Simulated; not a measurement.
# Calculated records

```xyz
5
Lattice="5.456 0.000 0.000 0.000 5.456 0.000 0.000 0.000 5.456" Properties=species:S:1:pos:R:3 pbc="T T T" subject="TlBiSe3 (model cell, started as cubic perovskite with Bi in the octahedra): relaxing the cell for a phonon run" method="DFT PBEsol, scalar-relativistic, plane waves, PAW; PAW set soft_1" program="unnamed code" settings_of_one_run="cutoff 420 eV, 8×8×8 k-mesh, Methfessel-Paxton occupations, smearing width 0.2 eV, PAW set soft 1" cost="3 runs, 26 s in all on 4 threads of Arm Neoverse V2, shared host (the runs of this entry)" notes="The structure was built from a prototype and need not be the compound’s stable phase. Spin-orbit coupling is left out, which can matter for the heavy elements here. The PAW files were made for PBE and serve the other functionals too. The starting cell was built on a prototype and not taken from a measurement, so the phase need not exist." space_group_after_relaxation_within_0p01_a="Pm-3m" lattice_constant_a="5.456 Å" lattice_constant_b="5.456 Å" lattice_constant_c="5.456 Å" volume_per_atom="32.5 Å³"
Tl    0.000    0.000    0.000
Bi    2.728    2.728    2.728
Se    2.728    2.728    0.000
Se    2.728    0.000    2.728
Se    0.000    2.728    2.728
```

[Logs are printed without paths, hosts, clocks, repeated set-up lines and the standing remarks that a program may print on its own settings, such as how far it seeks lower states.]

[Hosts, paths, dates, database ids (printed as entryN), source tags and the programs' standing remarks are cut or masked in the printed files.]
